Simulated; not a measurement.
## Random fluorite-type (Zr, Ce, Hf, Sn, Ti)O2 solid solution (96 atoms): a reference run and its variants

The cell holds 96 atoms: 7 Ti, 64 O, 8 Sn, 8 Ce, 5 Hf and 4 Zr. Cell: a = 10.200 Å, b = 10.200 Å, c = 10.200 Å, α = 90.0°, β = 90.0°, γ = 90.0°. It derives from ZrO2 and TiO2, CeO2, HfO2 and SnO2. Fluorite-type lattice (a = 5.1 Å, the mean of the end members), 2 x 2 x 2 cells, metal sites filled at random with 4 Zr, 8 Ce, 5 Hf, 8 Sn, 7 Ti; not relaxed, displaced by a Gaussian of 0.02 Å.

Geometry: as built.

Reference run: Kohn-Sham DFT, PBE, PAW (set soft_2), plane waves, cutoff 420 eV, Γ point, fixed occupations.

* r.m.s. force component: 0.9704 eV/Å
* pressure: 10.38 GPa
* gap (highest filled to lowest empty level): 1.346 eV
* SCF cycles: 13
* time: 36 s on 4 threads of Arm Neoverse V2, shared host

Variants, in no order:
A. functional BLYP
B. own harder PAW set (930 eV)
C. charge +1 (smearing 0.025 eV, spin polarised)

In doubt: a part-filled 4f shell, where there is one, can sit in one of many states (in some of the runs), so energies may not be the lowest and differences between runs may mislead; derivatives with an open 4f shell can jump between states (in some of the runs), which bears on forces and vibrations.

Q: Order the variants from the smallest to the largest r.m.s. change of the forces.

B, C, A.

| variant | Δ force, r.m.s. (meV/Å) | share of r.m.s. force (%) |
| --- | --- | --- |
| B. own harder PAW set (930 eV) | 5.05 | 0.521 |
| C. charge +1 (smearing 0.025 eV, spin polarised) | 42.1 | 4.33 |
| A. functional BLYP | 64.2 | 6.61 |

The main run has no spin polarisation, so moments on Ce can't form in it, and no Hubbard term.

[Hosts, paths, dates, database ids (printed as entryN), source tags and the programs' standing remarks are cut or masked in the printed files.]
